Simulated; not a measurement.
# Calculated records

### How much does C in Ru(0001), 2x2 scatter?

The cell holds 65 atoms: 64 Ru and 1 C. Its edges and angles: a = 5.412 Å, b = 5.412 Å, c = 34.255 Å, α = 90.0°, β = 90.0°, γ = 120.0°. It derives from Ru. Regions: lead, 40 atoms (40 Ru); scattering region, 25 atoms (24 Ru and 1 C). The structure is stacked along c, and the current runs across the ab planes.

```
method                                                            : plane-wave DFT, PBE, PAW files; relaxation with the lead's layers held; PAW set soft_1 (and 2 further levels or steps)
program                                                           : unnamed code
settings of one run                                               : cutoff 420 eV, 5×5×1 k-mesh, Fermi-Dirac occupations, smearing width 0.1 eV, face Ru(0001), defect C, site octahedral interstitial, lateral cell 2x2, PAW set soft 1
cost                                                              : 3 runs, 23 min in all on 4 threads of Arm Neoverse V1, shared host (the runs of this entry)
notes                                                             : The program’s warnings: symmetry narrowed by constraints.
share of channels that pass, rigid                                : 0.782
area resistance, rigid                                            : 0.154 fΩ m²
resistivity per at.% from the area resistance, times 3/4, rigid   : 2.16 µΩ cm
share of channels that pass, relaxed                              : 0.697
area resistance, relaxed                                          : 0.259 fΩ m²
resistivity per at.% from the area resistance, times 3/4, relaxed : 3.63 µΩ cm
```

The plane of defects adds 0.26 fΩ m². Scaled to one atomic per cent that is 4.8 µΩ cm as it stands and 3.6 with the factor 3/4 for isotropic scattering on a spherical Fermi surface; with the reflection in place of the resistance taken as linear in the density it would be 2.5. These are rough estimates of the dilute value, not bounds. One C in each 2x2 cell reflects 30 % of the lead's channels.

[Logs are printed without paths, hosts, clocks, repeated set-up lines and the standing remarks that a program may print on its own settings, such as how far it seeks lower states.]

[Hosts, paths, dates, database ids (printed as entryN), source tags and the programs' standing remarks are cut or masked in the printed files.]
